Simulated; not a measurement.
# Stack of 1T-CdI2 under bismuthene, unshifted in a perpendicular field, part 2 of 3

Aim: how the stack of 1T-CdI2 under bismuthene, unshifted screens a field along its normal, and what the field does to its bands. A positive field points along +c.

Plane-wave DFT, r2SCAN-D4, built-in PAW.

So far. Step 2 (Relaxing the slab): The lattice constant a goes from 4.335 to 4.282 Å.

### Step 3. Atoms held, field 0

A sawtooth potential applies the field, turning back in the middle of the vacuum. With the dipole correction the typed value is the field outside the slab. The induced dipole is small, so the SCF threshold is tight.

The cell differs from the one that the last finished run ended in (c 45.613 → 26.576 Å).

Contents of input.yaml:

```yaml
crystal:
  lattice:
    - [4.2823520048, 0.0, 0.0]
    - [-2.1411760024, 3.7086256241, 0.0]
    - [0.0, 0.0, 26.5763260037]
  atoms:
    - { symbol: I, position: [0.6666666667, 0.3333333333, 0.3386472607] }
    - { symbol: Cd, position: [0.0, 0.0, 0.4030233336] }
    - { symbol: I, position: [0.3333333333, 0.6666666667, 0.4676337122] }
    - { symbol: Bi, position: [0.6666666667, 0.3333333333, 0.5967012423] }
    - { symbol: Bi, position: [0.3333333333, 0.6666666667, 0.6613527393] }
kpoints:
  mp_grid: { grid: [12, 12, 1] }
  band_path:
    path: [[0, 0, 0], [0.5, 0, 0], [0.33333333, 0.33333333, 0], [0, 0, 0]]
    npoints: 16
hamiltonian:
  xc: r2scan
  dispersion: d4
scf:
  occupations: { method: fermi_dirac, width: 0.05 }
  convergence: { dr2_threshold: 1.0e-10 }
efield:
  axis: 3
  dipole_correction: true
  ramp_position: 0.97
  ramp_width: 0.06
  amplitude: 0
output:
  dos: { projected: true, e_range: [-6, 5] }
  bader: true
  write_potential: true
  write_density: true
  volumetric_format: npy
  elf: true
```

Launch:

```
> dft run input.yaml --threads 4 --pin off --max-ram 12288MiB --backend cpu --events-out ev --progress --plain --runs-dir out
```

Numbers of over 12 decimals in the logs are rounded to 6 here.

Output:

```text
[...]
Crystal: 5 atoms, lattice volume = 422.076 Å³
Basis set: ecut = 500 eV, 10735 PW (Γ), exchange–correlation on 128×128×800 points (64 copies of the dense FFT grid, shifted against one another)
Bands: 51, of which v1, the nominal top of the filled ones, is band 42 counted from 1 (41 counted from 0)
Symmetry: 6 space group operations
[...]
k-points: 19 of 144 (time reversal used)
[...]
SCF iter   1: F=—  HF=-48148.819854 eV  |F-HF|=—  |Δ(HF+E_count)|=         —  Δρ=2.66e-3  dr2=1.06e-1  dr2_τ=1.95e-2  ethr=1.77e-3  p=0.070 e·Å  D=3.02e-2 V/Å  ΔV_dip=-0.80 eV  dr2_dipole=3.43e-2  V_vac-E_F(+/−)=3.92/4.73 eV  ⟨swp⟩=14.9  Hψ=5381  notcnv=0  defer=14
efield: sawtooth ramp at fractional position 0.9700 (set: `efield.ramp_position`, or a place that a band, a saddle search or an elastic batch's reference lends), width 0.0600; the density the first Hamiltonian is built on has a dipole p = 0.070 e·Å; the dipole correction subtracts the counter field D = 3.02e-2 V/Å, which shifts the + side's vacuum level by -0.80 eV against the − side's; the planar-averaged density in the ramp window peaks in size at 1.4e-5 e/Å³
[...]
SCF iter   2: F=—  HF=-48148.820737 eV  |F-HF|=—  |Δ(HF+E_count)|=   8.82e-4  Δρ=2.00e-3  dr2=6.92e-2  dr2_τ=8.03e-4  ethr=1.27e-4  p=-0.031 e·Å  D=-1.32e-2 V/Å  ΔV_dip=0.35 eV  dr2_dipole=1.92e-2  V_vac-E_F(+/−)=4.32/3.97 eV  ⟨swp⟩=4.5  Hψ=1701  notcnv=0  defer=54
[...]
SCF iter  13: F=-48148.814357 eV  HF=-48148.814357 eV  |F-HF|=8.73e-11  |Δ(HF+E_count)|=  2.18e-11  Δρ=5.09e-8  dr2=9.33e-11  dr2_τ=2.20e-13  ethr=1.00e-12  p=-0.006 e·Å  D=-2.69e-3 V/Å  ΔV_dip=0.07 eV  dr2_dipole=1.56e-11  V_vac-E_F(+/−)=4.11/4.04 eV  ⟨swp⟩=14.2  Hψ=3760  notcnv=0
SCF 1 converged in 13 iterations: F = -48148.814357 eV  dr2 = 9.33e-11
[...]
NSCF: frozen V_eff on 49 k-points
efield: sawtooth ramp at fractional position 0.9700 (kept from the solve that this one continues, or follows in the run), width 0.0600; the density the first Hamiltonian is built on has a dipole p = -0.006 e·Å; the dipole correction subtracts the counter field D = -2.69e-3 V/Å, which shifts the + side's vacuum level by +0.07 eV against the − side's; the planar-averaged density in the ramp window peaks in size at 4.4e-6 e/Å³
[...]
SCF converged after 13 iterations
Free energy (F): -48148.814357 eV
[...]
Internal energy: -48148.814082 eV  (E = F + TS)
E sigma→0 (E₀):  -48148.814219 eV
Entropy (-TS):   -0.000275 eV (-0.055 meV/atom)
Fermi energy:    1.391597 eV
Dipole field:    D = -0.002691 V/Å  (p = -0.006276 e·Å, saw-weighted, corrected)
Work function:   Φ+ = 4.1117 eV   Φ− = 4.0402 eV
Levels:          The Fermi level and band energies are counted from a zero that moves with the ramp; work functions are not
[...]
--- Band table (eV; the first three rows and the last of 19) ---
  k-point 0: bands = [... 38 lower, -1.2933, 0.4348, 1.1820, 1.1820, 1.9302, 2.7038, 3.8937, 3.9565, ... 5 higher]
  k-point 1: bands = [... 38 lower, -1.2832, 0.3659, 0.5288, 1.0171, 2.3788, 2.9762, 3.7683, 4.0983, ... 5 higher]
  k-point 2: bands = [... 38 lower, -1.3003, -0.5543, 0.4963, 0.6447, 2.5363, 2.8441, 4.0958, 4.3730, ... 5 higher]
  k-point 18: bands = [... 38 lower, -1.9650, -1.8940, -0.9125, -0.8609, 2.1393, 2.8382, 4.3460, 4.5275, ... 5 higher]
--- Bader charges: 5 sites ---
  site symbol  charge [e]  shift [e]
     0      I     -0.4554     0.0001
     1     Cd      0.9041     0.0001
     2      I     -0.4691     0.0000
     3     Bi      0.0245     0.0000
     4     Bi     -0.0041     0.0000
  estimated error of the sums over rays = 2.0e-4 e
```

The job ended after 39 s (4 threads of Intel Xeon Platinum 8488C (Sapphire Rapids), shared host; peak memory 2.1 GiB; 2.5 min of CPU time).

Numbers from this step:

- energy at zero smearing: -48148.8142 eV
- dipole along the normal: -0.006276 e·Å
- gap along the path: 0.4478 eV
- smallest direct gap along the path: 0.7482 eV
- step between the vacuum levels: 0.07151 eV
- ionisation energy, upper face: 4.321 eV
- electron affinity, upper face: 3.873 eV
- ionisation energy, lower face: 4.250 eV
- gap, the smaller of path and mesh: 0.4478 eV

Running mean over a fixed 2.5 Å (it still follows the layers) of the planar mean; the ramp of the sawtooth is left out. Electron's electrostatic potential energy less the Fermi level against z:

| z (Å) | electron's electrostatic potential energy less the Fermi level (eV) |
| --- | --- |
| 3.5 | 4.04 |
| 4.0 | 4.04 |
| 4.5 | 4.04 |
| 5.0 | 4.04 |
| 5.5 | 4.03 |
| 6.0 | 4.00 |
| 6.5 | 3.87 |
| 7.0 | 3.30 |
| 7.5 | 2.13 |
| 8.0 | 0.908 |
| 8.5 | -0.517 |
| 9.0 | -1.90 |
| 9.5 | -3.05 |
| 10.0 | -3.55 |
| 10.5 | -3.81 |
| 11.0 | -3.78 |
| 11.5 | -3.50 |
| 12.0 | -2.92 |
| 12.5 | -1.72 |
| 13.0 | -0.393 |
| 13.5 | 0.755 |
| 14.0 | 1.02 |
| 14.5 | -0.265 |
| 15.0 | -2.66 |
| 15.5 | -4.44 |
| 16.0 | -6.30 |
| 16.5 | -8.34 |
| 17.0 | -8.15 |
| 17.5 | -6.00 |
| 18.0 | -4.20 |
| 18.5 | -2.18 |
| 19.0 | 0.744 |
| 19.5 | 2.98 |
| 20.0 | 3.80 |
| 20.5 | 4.03 |
| 21.0 | 4.09 |
| 21.5 | 4.11 |
| 22.0 | 4.11 |
| 22.5 | 4.11 |
| 23.0 | 4.11 |
| 23.5 | 4.11 |

The density of states has structure finer than the step of the table below, so its rows give means over 0.25 eV, whole bins alone (the curve runs from -6 to 2.22 eV). Peaks (eV: height): -5.830: 7.26, -4.240: 15.7, -3.520: 19.7, -3.380: 9.89, -3.050: 9.69, -2.880: 8.41, 0.780: 6.65.

Density of states against energy, zero at the Fermi level of the run, which the smearing sets inside the gap; means over each step:

energy (eV), density of states (states/eV a cell) and a bar:
```
    -5.75        1.7 ######
    -5.50        0.7 ###
    -5.25        2.4 #########
    -5.00        2.0 #######
    -4.75        1.8 ######
    -4.50        2.6 #########
    -4.25        5.2 ##################
    -4.00        3.6 #############
    -3.75        2.5 #########
    -3.50        8.5 ##############################
    -3.25        6.2 ######################
    -3.00        7.2 ##########################
    -2.75        4.3 ###############
    -2.50        2.8 ##########
    -2.25        1.6 ######
    -2.00        2.9 ##########
    -1.75        2.8 ##########
    -1.50        2.1 #######
    -1.25        1.9 #######
    -1.00        2.2 ########
    -0.75        1.0 ####
    -0.50        0.4 #
    -0.25        0.2 #
     0.00        0.0 
     0.25        0.4 #
     0.50        1.3 ####
     0.75        3.0 ##########
     1.00        2.6 #########
     1.25        2.2 ########
     1.50        2.8 ##########
     1.75        3.6 #############
     2.00        0.1
```

Projected DOS per atom over height of the atomic layer and energy from the Fermi level. Layers: I Cd I Bi Bi from below.

Ten even steps from '0' (0.00 states/eV) to '9' (2.81 states/eV), each cell a mean:
```
00000
00054
01022
14100
13000
00000
00000
00000
00033
00033
00044
00044
00033
70612
90922
80533
50500
60700
20300
30300
10200
21200
```
Columns: height of the atomic layer (Å) from 9 to 17.6 (not evenly spaced); rows upwards: energy from the Fermi level (eV) from -5.96 to 2.23.

Electronic bands along the path, in eV, zero at the Fermi level of the run, which the smearing sets inside the gap:

| point | band 39 | band 40 | band 41 | band 42 | band 43 | band 44 | band 45 | band 46 |
| --- | --- | --- | --- | --- | --- | --- | --- | --- |
| Γ | -2.68 | -0.96 | -0.21 | -0.21 | 0.54 | 1.31 | 2.50 | 2.56 |
| halfway | -2.75 | -2.64 | -1.15 | -1.10 | 0.99 | 1.09 | 2.95 | 3.18 |
| M | -3.05 | -2.88 | -2.03 | -1.76 | 0.24 | 1.44 | 2.19 | 3.23 |
| halfway | -3.19 | -3.11 | -2.37 | -2.02 | 0.67 | 1.79 | 2.49 | 2.95 |
| K | -3.36 | -3.29 | -2.30 | -2.25 | 0.75 | 1.45 | 2.95 | 3.14 |
| halfway | -3.12 | -2.60 | -2.10 | -1.04 | 1.13 | 1.90 | 2.35 | 3.20 |
| Γ | -2.68 | -0.96 | -0.21 | -0.21 | 0.54 | 1.31 | 2.50 | 2.56 |

Valence density in the ca plane at fractional y = 0.333, with atoms of I and Bi within 0.2 Å of it. It is the smooth field of the valence electrons, not physical close to the nuclei.

Ten steps, logarithmic in the rise over the least value, from '0' (0 e/Å³) to '9' (17 e/Å³), each cell a mean:
```
00000112222110001110000011222211100000000000
00000134543210000000000123554321000000000000
00001247984210000000000135777421000000000000
00001358995310000000000136787521000000000000
00001247874210000000000125776421000000000000
00000134443210000000000013454311000000000000
00000012222110001110000001222111100000000000
00000001111111111111000000011111110000000000
00000000000111112221100000001112211000000000
00000000000111112221100000001111211000000000
00000001111111111111000000111111110000000000
```
Columns run along c (16.0 Å, from fractional 0.23 to 0.83 of the cell), rows up along a (4.3 Å). Atoms in or near the plane, at fractional coordinates: I at (0.34, 0.67), Bi at (0.60, 0.67).

ELF in the ca plane at fractional y = 0.333, with atoms of I and Bi within 0.2 Å of it. It is the smooth field of the valence electrons, not physical close to the nuclei.

Values, 6 rows by 16 columns, each cell a mean:
```
0.00 0.00 0.00 0.00 0.06 0.47 0.74 0.66 0.47 0.11 0.34 0.22 0.23 0.51 0.41 0.42
0.00 0.00 0.00 0.00 0.12 0.65 0.63 0.34 0.61 0.08 0.03 0.02 0.43 0.37 0.23 0.32
0.00 0.00 0.00 0.00 0.11 0.62 0.66 0.41 0.60 0.07 0.06 0.04 0.40 0.42 0.27 0.34
0.00 0.00 0.00 0.00 0.04 0.37 0.70 0.68 0.36 0.14 0.48 0.35 0.16 0.48 0.42 0.44
0.00 0.00 0.00 0.00 0.00 0.03 0.15 0.21 0.12 0.22 0.71 0.66 0.09 0.13 0.31 0.40
0.00 0.00 0.00 0.00 0.00 0.08 0.30 0.36 0.14 0.21 0.69 0.62 0.08 0.22 0.36 0.41
```
Columns run along c (16.0 Å, from fractional 0.07 to 0.67 of the cell), rows up along a (4.3 Å). Atoms in or near the plane, at fractional coordinates: I at (0.34, 0.67), Bi at (0.60, 0.67).

Electrostatic potential energy in the ca plane at fractional y = 0.333, with atoms of I and Bi within 0.2 Å of it. With pseudopotentials it is smooth inside the atoms' cores, unlike the true potential.

Ten even steps from '0' (-33 eV) to '9' (5 eV), each cell a mean:
```
99999987678899999999999998767889999999999999
99999853335899999999999985101589999999999999
99999736973689999999999861000168999999999999
99999648994689999999999850000168999999999999
99999746863689999999999861000278999999999999
99999864345899999999999985212689999999999999
99999987778899999999999998777889999999999999
99999999999888888889999999999988889999999999
99999999999888888788999999999987789999999999
99999999999888888888999999999987789999999999
99999999999888888889999999999988889999999999
```
Columns run along c (16.0 Å, from fractional 0.23 to 0.83 of the cell; values clipped at the 3rd and 97th percentile), rows up along a (4.3 Å). Atoms in or near the plane, at fractional coordinates: I at (0.34, 0.67), Bi at (0.60, 0.67).

The gap is 0.45 eV, with the valence edge 4.32 eV and the conduction edge 3.87 eV under the upper vacuum level. Spin-orbit coupling, left out in this run, matters for the bands of elements this heavy.

### Step 4. Single point, field 0.05 V/Å

input.yaml: that of step 3 with these lines changed.

```diff
@@ -27,6 +27,4 @@
   ramp_width: 0.06
-  amplitude: 0
+  amplitude: 0.05
 output:
-  dos: { projected: true, e_range: [-6, 5] }
-  bader: true
   write_potential: true
@@ -34,2 +32 @@
   volumetric_format: npy
-  elf: true
```

Output:

```text
[...]
Crystal: 5 atoms, lattice volume = 422.076 Å³
Basis set: ecut = 500 eV, 10735 PW (Γ), exchange–correlation on 128×128×800 points (64 copies of the dense FFT grid, shifted against one another)
Bands: 51, of which v1, the nominal top of the filled ones, is band 42 counted from 1 (41 counted from 0)
Symmetry: 6 space group operations
[...]
k-point 0: bands = [... 38 lower, -1.3094, 0.4668, 1.2138, 1.2138, 1.9436, 2.7082, 3.8796, 3.9884, ... 5 higher]
  k-point 1: bands = [... 38 lower, -1.2990, 0.4024, 0.5561, 1.0489, 2.3743, 3.0007, 3.7986, 4.1302, ... 5 higher]
  k-point 2: bands = [... 38 lower, -1.3159, -0.5226, 0.5284, 0.6765, 2.5329, 2.8669, 4.1246, 4.4050, ... 5 higher]
  k-point 18: bands = [... 38 lower, -1.9734, -1.9121, -0.8843, -0.8306, 2.1353, 2.8595, 4.3724, 4.5568, ... 5 higher]
[key lines of the parts left out:]
SCF converged after 12 iterations
Free energy (F): -48148.815150 eV
Fermi energy:    1.401627 eV
Dipole field:    D = 0.016309 V/Å  (p = 0.038041 e·Å, saw-weighted, corrected)
```

The job ended after 31 s (4 threads; peak memory 1.9 GiB).

The dipole is 0.0380 e·Å, 0.0443 e·Å from its value without field, and the gap 0.404 eV.

### Step 5. Atoms held, field -0.05 V/Å

input.yaml: that of step 4 with these lines changed.

```diff
@@ -27,3 +27,3 @@
   ramp_width: 0.06
-  amplitude: 0.05
+  amplitude: -0.05
 output:
```

Output:

```text
[...]
Crystal: 5 atoms, lattice volume = 422.076 Å³
Basis set: ecut = 500 eV, 10735 PW (Γ), exchange–correlation on 128×128×800 points (64 copies of the dense FFT grid, shifted against one another)
Bands: 51, of which v1, the nominal top of the filled ones, is band 42 counted from 1 (41 counted from 0)
Symmetry: 6 space group operations
[...]
k-point 0: bands = [... 38 lower, -1.2761, 0.4017, 1.1492, 1.1492, 1.9150, 2.7004, 3.9082, 3.9236, ... 5 higher]
  k-point 1: bands = [... 38 lower, -1.2666, 0.3281, 0.5007, 0.9842, 2.3819, 2.9521, 3.7367, 4.0654, ... 5 higher]
  k-point 2: bands = [... 38 lower, -1.2842, -0.5870, 0.4634, 0.6119, 2.5365, 2.8235, 4.0648, 4.3401, ... 5 higher]
  k-point 18: bands = [... 38 lower, -1.9566, -1.8759, -0.9413, -0.8918, 2.1419, 2.8174, 4.3185, 4.4968, ... 5 higher]
[key lines of the parts left out:]
SCF converged after 12 iterations
Free energy (F): -48148.815777 eV
Fermi energy:    1.380969 eV
Dipole field:    D = -0.021657 V/Å  (p = -0.050515 e·Å, saw-weighted, corrected)
```

It took 30 s on 4 threads; peak memory 1.9 GiB.

The dipole is -0.0505 e·Å, -0.0442 e·Å from its value without field, and the gap 0.492 eV.

### Step 6. Single point, field 0.1 V/Å

input.yaml: that of step 5 with these lines changed.

```diff
@@ -25,5 +25,5 @@
   dipole_correction: true
-  ramp_position: 0.97
-  ramp_width: 0.06
-  amplitude: -0.05
+  ramp_position: 0.9691
+  ramp_width: 0.0651
+  amplitude: 0.1
 output:
```

Output:

```text
[...]
Crystal: 5 atoms, lattice volume = 422.076 Å³
Basis set: ecut = 500 eV, 10735 PW (Γ), exchange–correlation on 128×128×800 points (64 copies of the dense FFT grid, shifted against one another)
Bands: 51, of which v1, the nominal top of the filled ones, is band 42 counted from 1 (41 counted from 0)
Symmetry: 6 space group operations
[...]
k-point 0: bands = [... 38 lower, -1.3273, 0.4947, 1.2416, 1.2416, 1.9524, 2.7107, 3.8630, 4.0162, ... 5 higher]
  k-point 1: bands = [... 38 lower, -1.3167, 0.4348, 0.5795, 1.0766, 2.3657, 3.0224, 3.8247, 4.1465, ... 5 higher]
  k-point 2: bands = [... 38 lower, -1.3335, -0.4950, 0.5566, 0.7042, 2.5244, 2.8882, 4.1482, 4.4328, ... 5 higher]
  k-point 18: bands = [... 38 lower, -1.9846, -1.9326, -0.8597, -0.8040, 2.1276, 2.8783, 4.3947, 4.5816, ... 5 higher]
[key lines of the parts left out:]
SCF converged after 13 iterations
Free energy (F): -48148.818163 eV
Fermi energy:    1.408188 eV
Dipole field:    D = 0.035365 V/Å  (p = 0.082490 e·Å, saw-weighted, corrected)
```

Wall time 31 s (4 threads); peak memory 1.9 GiB.

The dipole is 0.0825 e·Å, 0.0888 e·Å from its value without field, and the gap 0.362 eV.

### Step 7. Single point, field 0.2 V/Å

input.yaml: that of step 6 with these lines changed.

```diff
@@ -27,3 +27,3 @@
   ramp_width: 0.0651
-  amplitude: 0.1
+  amplitude: 0.2
 output:
```

Output:

```text
[...]
Crystal: 5 atoms, lattice volume = 422.076 Å³
Basis set: ecut = 500 eV, 10735 PW (Γ), exchange–correlation on 128×128×800 points (64 copies of the dense FFT grid, shifted against one another)
Bands: 51, of which v1, the nominal top of the filled ones, is band 42 counted from 1 (41 counted from 0)
Symmetry: 6 space group operations
[...]
k-point 0: bands = [... 38 lower, -1.3560, 0.5493, 1.2953, 1.2953, 1.9677, 2.7211, 3.8348, 4.0703, ... 5 higher]
  k-point 1: bands = [... 38 lower, -1.3459, 0.4975, 0.6259, 1.1303, 2.3494, 3.0674, 3.8742, 4.1213, ... 5 higher]
  k-point 2: bands = [... 38 lower, -1.3630, -0.4410, 0.6122, 0.7579, 2.5065, 2.9344, 4.1894, 4.4871, ... 5 higher]
  k-point 18: bands = [... 38 lower, -2.0031, -1.9693, -0.8111, -0.7513, 2.1131, 2.9183, 4.4381, 4.6286, ... 5 higher]
[key lines of the parts left out:]
SCF converged after 15 iterations
Free energy (F): -48148.830877 eV
Fermi energy:    1.422228 eV
Dipole field:    D = 0.073705 V/Å  (p = 0.171919 e·Å, saw-weighted, corrected)
```

The job ended after 37 s (4 threads; peak memory 1.9 GiB; 2.4 min of CPU time).

The dipole is 0.172 e·Å, 0.178 e·Å from its value without field, and the gap 0.284 eV.

### Step 8. Atoms held, field 0.3 V/Å

input.yaml: that of step 7 with these lines changed.

```diff
@@ -25,6 +25,8 @@
   dipole_correction: true
-  ramp_position: 0.9691
-  ramp_width: 0.0651
-  amplitude: 0.2
+  ramp_position: 0.9664
+  ramp_width: 0.0705
+  amplitude: 0.3
 output:
+  dos: { projected: true, e_range: [-6, 5] }
+  bader: true
   write_potential: true
@@ -32 +34,2 @@
   volumetric_format: npy
+  elf: true
```

Output:

```text
[...]
Crystal: 5 atoms, lattice volume = 422.076 Å³
Basis set: ecut = 500 eV, 10735 PW (Γ), exchange–correlation on 128×128×800 points (64 copies of the dense FFT grid, shifted against one another)
Bands: 51, of which v1, the nominal top of the filled ones, is band 42 counted from 1 (41 counted from 0)
Symmetry: 6 space group operations
[...]
k-point 18: bands = [... 38 lower, -2.0197, -2.0029, -0.7682, -0.7043, 2.0978, 2.9558, 4.4754, 4.6678, ... 5 higher]
--- Bader charges: 5 sites ---
  site symbol  charge [e]  shift [e]
     0      I     -0.4722     0.0000
     1     Cd      0.9006     0.0001
     2      I     -0.4618     0.0000
     3     Bi      0.0029     0.0000
     4     Bi      0.0305     0.0000
  estimated error of the sums over rays = 2.1e-4 e
[key lines of the parts left out:]
SCF converged after 14 iterations
Free energy (F): -48148.852579 eV
Fermi energy:    1.433314 eV
Dipole field:    D = 0.112434 V/Å  (p = 0.262257 e·Å, saw-weighted, corrected)
```

Wall time 39 s (4 threads); peak memory 2.1 GiB.

The dipole is 0.262 e·Å, 0.269 e·Å from its value without field, and the gap 0.215 eV.

[end of part 2 of 3]

[Logs are printed without paths, hosts, clocks, repeated set-up lines and the standing remarks that a program may print on its own settings, such as how far it seeks lower states.]

[Hosts, paths, dates, database ids (printed as entryN), source tags and the programs' standing remarks are cut or masked in the printed files.]

[Maps of the electrostatic potential energy from the program leave out the sawtooth potential of an applied field or a dipole correction, so their vacuum need not be flat; planar profiles and work functions include it.]
